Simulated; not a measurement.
## CrGe2N4 monolayer: gap against applied field, fitted and tested on a withheld row

System: CrGe2N4 monolayer, 4 N, 2 Ge and 1 Cr in the cell. Cell as run: a = 2.941, b = 2.941, c = 25.349 Å, angles 90.0, 90.0, 120.0°, 7 atoms. From the study “CrGe2N4 monolayer in a perpendicular field”.

Method: plane-wave DFT, PBE-D3(BJ), built-in PAW (set soft_1); response to a field along the normal, atoms held; PAW set soft_1. The program's warnings: xc potential rough in thin density. Semilocal functionals give gaps that are too small, and excitons are not included. The main runs have no spin polarisation; a magnetic state could lie lower and would change these results. The field series itself is without spin-orbit coupling. The outer anions sit over the metal atoms, one of several polytypes of such layers and not the lowest for every compound.

The smaller of the gaps on the path and on the k-mesh, counted as 0 under 0.03 eV.

Results; the value marked ? is withheld:

| applied field (V/Å) | gap (eV) |
| --- | --- |
| -0.25 | 0.2140 |
| -0.03 | 0.2146 |
| 0 | 0.2146 |
| 0.03 | 0.2146 |
| 0.15 | ? |
| 0.25 | 0.2140 |

Q: Choose a law, fit it, and give the withheld gap (applied field = 0.15 V/Å).

**Law.** A field shifts band edges to first order where they sit on different layers and to second order through mixing, so the gap is fitted as a parabola in the field. In symbols, E_g = c0 + c1 F + c2 F², with gap in eV.

**Fit.** Least squares on 5 rows gives c0 = 0.214606, c1 = 0 and c2 = -0.0096919.

| applied field (V/Å) | computed | fit | computed − fit |
| --- | --- | --- | --- |
| -0.25 | 0.2140 | 0.21400 | 0.00000 |
| -0.03 | 0.2146 | 0.21460 | 0.00000 |
| 0 | 0.2146 | 0.21461 | -0.00001 |
| 0.03 | 0.2146 | 0.21460 | 0.00000 |
| 0.25 | 0.2140 | 0.21400 | 0.00000 |

The linear term is 0 eV per V/Å and the quadratic one -0.00969 eV per (V/Å)².

**Prediction.** At applied field = 0.15 V/Å the law predicts 0.21439 eV. The computed value is 0.2144 eV, within one unit of its last digit of the prediction. The row lies between fitted rows, so this is an interpolation. The miss is of the size of the rounding of the printed values.

Measured cost of this study's runs, whether or not they are used above (PBE-D3(BJ), CrGe2N4, 7 atoms, k-mesh 18×18×1, cutoff 420 eV), all on 4 threads of Arm Neoverse N1, shared host:

| run | runs | wall time |
| --- | --- | --- |
| SCF, bands and DOS | 2 | 56 to 57 s each |
| SCF and bands | 4 | 30 to 33 s each |

[Hosts, paths, dates, database ids (printed as entryN), source tags and the programs' standing remarks are cut or masked in the printed files.]

[Maps of the electrostatic potential energy from the program leave out the sawtooth potential of an applied field or a dipole correction, so their vacuum need not be flat; planar profiles and work functions include it.]
